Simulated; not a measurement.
# GaS/GaS (GaSe type bilayer): the gap up the ladder of methods, part 2 of 2

Aim: the gap of GaS/GaS (GaSe type bilayer) at several levels of theory on one structure, with the time that each takes.

Density functionals, hybrids and G0W0, plane waves, PAW. Known limits of the many-body steps: finite bands, screening cutoff and k mesh; no spin-orbit coupling in G0W0; d shells not analysed; screening cutoff under 40 eV in some runs.

So far. Step 3 (PBE+SOC on the 6×6×1 mesh): Over mesh and listed points the gap is 2.072 eV, from k = (0.100, 0.000, 0.000) to k = (0.500, 0.000, 0.000). The least direct gap found is 2.170 eV, at k = Γ. On the 6×6×1 mesh alone the same run gives 2.100 eV, so that mesh misses an edge of PBE+SOC: 2.100 − 2.072 = +0.028 eV. PBE+SOC against PBE: 2.072 − 2.073 = −0.001 eV, with the same mesh, set of files (read in its fully relativistic form for the spin-orbit run) and cutoff, and both edges at the same k points.

## (5) G0W0@PBE, 6×6×1 mesh, 496 empty bands, screening to 55 eV, PAW set soft_1 files

G0W0 replaces the xc potential by a self-energy built once from the orbitals of the start. Levels are corrected in the window of bands that the input names, at points of the mesh.

This step: G0W0 on PBE, plane waves, PAW; PAW set soft_1.

File input.yaml:

```yaml
crystal:
  lattice:
    - [3.5934409483, 0.0, 0.0]
    - [-1.7967204741, 3.1120111482, 0.0]
    - [0.0, 0.0, 47.9]
  atoms:
    - { symbol: Ga, position: [0.3333333333, 0.6666666667, 0.4452437401] }
    - { symbol: Ga, position: [0.3333333333, 0.6666666667, 0.3941077785] }
    - { symbol: S, position: [0.6666666667, 0.3333333333, 0.467930262] }
    - { symbol: S, position: [0.6666666667, 0.3333333333, 0.3713226345] }
    - { symbol: Ga, position: [0.6666666667, 0.3333333333, 0.605892803] }
    - { symbol: Ga, position: [0.6666666667, 0.3333333333, 0.554759299] }
    - { symbol: S, position: [0.0, 0.0, 0.6286773655] }
    - { symbol: S, position: [0.0, 0.0, 0.5320610374] }
  periodic: [true, true, false]
kpoints:
  mp_grid: { grid: [6, 6, 1] }
hamiltonian:
  xc: pbe
  pseudopotentials: { kind: paw, paw: { folder: soft_1 } }
scf:
  occupations: { method: fixed }
  convergence: { dr2_threshold: 1.0e-10 }
gw:
  n_empty_bands: 496
  ecut_chi: 55.0
  qp_bands: [v2, c2]
  qp_kpoints: band_edges
  screening: { model: contour_deformation }
```

Started as:

```bash
dft run input.yaml --threads 4 --pin off --max-ram 17510MiB --backend cpu --events-out ev --progress --plain --runs-dir out
```

Numbers of over 12 decimals in the logs are rounded to 6 here.

The program printed:

```text
[...]
Crystal: 8 atoms, lattice volume = 535.657 Å³
Basis set: ecut = 420 eV, 10277 PW (Γ)
Bands: 46, of which v1, the nominal top of the filled ones, is band 38 counted from 1 (37 counted from 0)
Symmetry: 6 space group operations
[...]
k-points: 7 of 36 (time reversal used)
[...]
1    40     -2.6629   -10.3523    -3.6392   -14.9878  0.7753    -1.6495    -1.6667  root
[...]
6    37     -7.6236   -15.8717     1.8044   -13.4309  0.7625    -8.2674    -8.2599  root
     6    38     -7.5291   -16.4498     1.9527   -13.8951  0.7587    -8.1378    -8.1311  root
     6    39     -3.5627    -7.3657    -3.2705   -11.0550  0.7885    -3.1414    -3.1439  root
     6    40     -3.5065    -7.4342    -3.2758   -11.1301  0.7877    -3.0839    -3.0864  root
[key lines of the parts left out:]
SCF converged after 15 iterations
Free energy (F): -18745.528343 eV
Fermi energy:    -5.958813 eV
```

Run time: 19 min. Hardware: 4 threads of Arm Neoverse N1, shared host; peak memory 6.9 GiB.

Numbers from this step:

```
bands summed                                    : 534
plane waves in the screening matrix             : 489
G0W0 gap over the corrected points              : 3.065 eV
k of the valence top                            : 0, 0, 0
k of the conduction bottom                      : 0, -0.5, 0
starting gap on the mesh                        : 2.102 eV
Z at the valence top                            : 0.7656
Z at the conduction bottom                      : 0.7900
least direct G0W0 gap over the corrected points : 3.488 eV
```

Over 6 of 7 irreducible mesh points the G0W0 gap is 3.065 eV, from k = Γ to k = (0.000, -0.500, 0.000). The PBE gap of this run on the mesh is 2.102 eV. The two states that bound the G0W0 gap lie that far apart at the start, so the correction of the gap is 3.065 − 2.102 = +0.963 eV.

## (6) Gap and time by level

Each gap is the least one over the points named; times are wall times on shared hosts, not benchmarks. A G0W0 time includes the run's own self-consistent start. Runs with listed points see these and the mesh alone, so an edge that moves elsewhere is missed. Rows marked * are further runs, not shown as steps, whose inputs differ from the G0W0 step on the same start in the columns given; solver thresholds can differ too. Symmetry makes (0.500, 0.000, 0.000) and (0.000, -0.500, 0.000) one point.

```csv
level,mesh,"files, cutoff","bands summed, screening",points,gap (eV),valence top,conduction bottom,least direct gap (eV),time
PBE,6×6×1,"soft_1 PAW, 420 eV",-,mesh and path,2.073,"(0.100, 0.000, 0.000)","(0.500, 0.000, 0.000)",2.172,28 s
PBE+SOC,6×6×1,"soft_1 PAW, 420 eV",-,mesh and listed points,2.072,"(0.100, 0.000, 0.000)","(0.500, 0.000, 0.000)",2.170,2 min
HSE06,6×6×1,"soft_1 PAW, 420 eV",-,mesh and listed points,2.814,"(0.100, 0.000, 0.000)","(0.500, 0.000, 0.000)",3.161,7.6 min
G0W0@PBE*,6×6×1,"soft_1 PAW, 420 eV","237, 30 eV",all 7 irreducible mesh points,2.985,Γ,"(0.000, -0.500, 0.000)",3.460,4.4 min
G0W0@PBE,6×6×1,"soft_1 PAW, 420 eV","534, 55 eV",6 of 7 irreducible mesh points,3.065,Γ,"(0.000, -0.500, 0.000)",3.488,19 min
```

## (7) Summary of results

| Quantity | Value |
| --- | --- |
| PBE, over mesh and path | 2.073 eV |
| PBE+SOC, over mesh and listed points | 2.072 eV |
| HSE06, over mesh and listed points | 2.814 eV |
| G0W0@PBE (534 bands, 6×6×1), over 6 of 7 irreducible mesh points | 3.065 eV |
| known limits | finite bands, screening cutoff and k mesh; no spin-orbit coupling in G0W0; d shells not analysed; screening cutoff under 40 eV in some runs |

The rows run from 2.072 eV (PBE+SOC) to 3.065 eV (G0W0@PBE (534 bands, 6×6×1)). They differ in bands and screening cutoff of G0W0 and the points over which the gap was sought as well as in level, so only pairs that share these are like for like. PBE+SOC against PBE: 2.072 − 2.073 = −0.001 eV, with the same mesh, set of files (read in its fully relativistic form for the spin-orbit run) and cutoff, and both edges at the same k points. The spin-orbit run sees mesh and listed points alone, so its gap is an upper bound: the coupling can move an edge off these points, the more so as this crystal has no centre of inversion, and the change over the zone, its sign included where it is small, is not known. HSE06 against PBE: 2.814 − 2.073 = +0.741 eV, with the same mesh, files and cutoff, and both edges at the same k points. G0W0@PBE (534 bands, 6×6×1) moves the gap of its own start on the mesh by 3.065 − 2.102 = +0.963 eV, between the same two levels. Over mesh and path, PBE puts the valence top at k = (0.100, 0.000, 0.000), where no G0W0 correction was computed. The G0W0 gap over the whole zone is therefore not known from this run; at its settings it can only be equal to or under the 3.065 eV found, and no correction is carried over from another point. For the start itself the gap is 2.073 eV over mesh and path and 2.102 eV on the mesh of the G0W0 run. What spin-orbit coupling does to the G0W0 levels was not computed, so no sum with the G0W0 gap is formed. For G0W0@PBE: from 237 bands and 30 eV to 534 bands and 55 eV the gap moves by 3.065 − 2.985 = +0.080 eV; bands and screening cutoff rise together, so their parts are not told apart. Two runs can't test a law of convergence, so the limit is not known. The G0W0 runs are scalar-relativistic. One-shot GW is known to converge slowly in bands for compounds with shallow d shells. The cell holds Ga; the filling of the d shell and its place against the gap were not analysed here. No pair of G0W0 runs that differ in the mesh alone is shown (6×6×1 is a supercell whose nearest images lie 22 Å apart), so the error from the mesh is not known here. G0W0 is shown with one set of atomic data (soft_1 PAW), so the error from the files is not known here. A screening cutoff under 40 eV is crude: G0W0@PBE with 237 bands at 30 eV.

[Paths, hosts, dates, memory and timing lines, banners, echoed tables and standing remarks are left out of the program output.]

[Logs are printed without paths, hosts, clocks, repeated set-up lines and the standing remarks that a program may print on its own settings, such as how far it seeks lower states.]

[Runs of the session that timed out or met a known fault of the program may be left out.]

[Cells called generated may have been cut or substituted from an entry of the Crystallography Open Database or the Materials Project.]

[Hosts, paths, dates, database ids (printed as entryN), source tags and the programs' standing remarks are cut or masked in the printed files.]
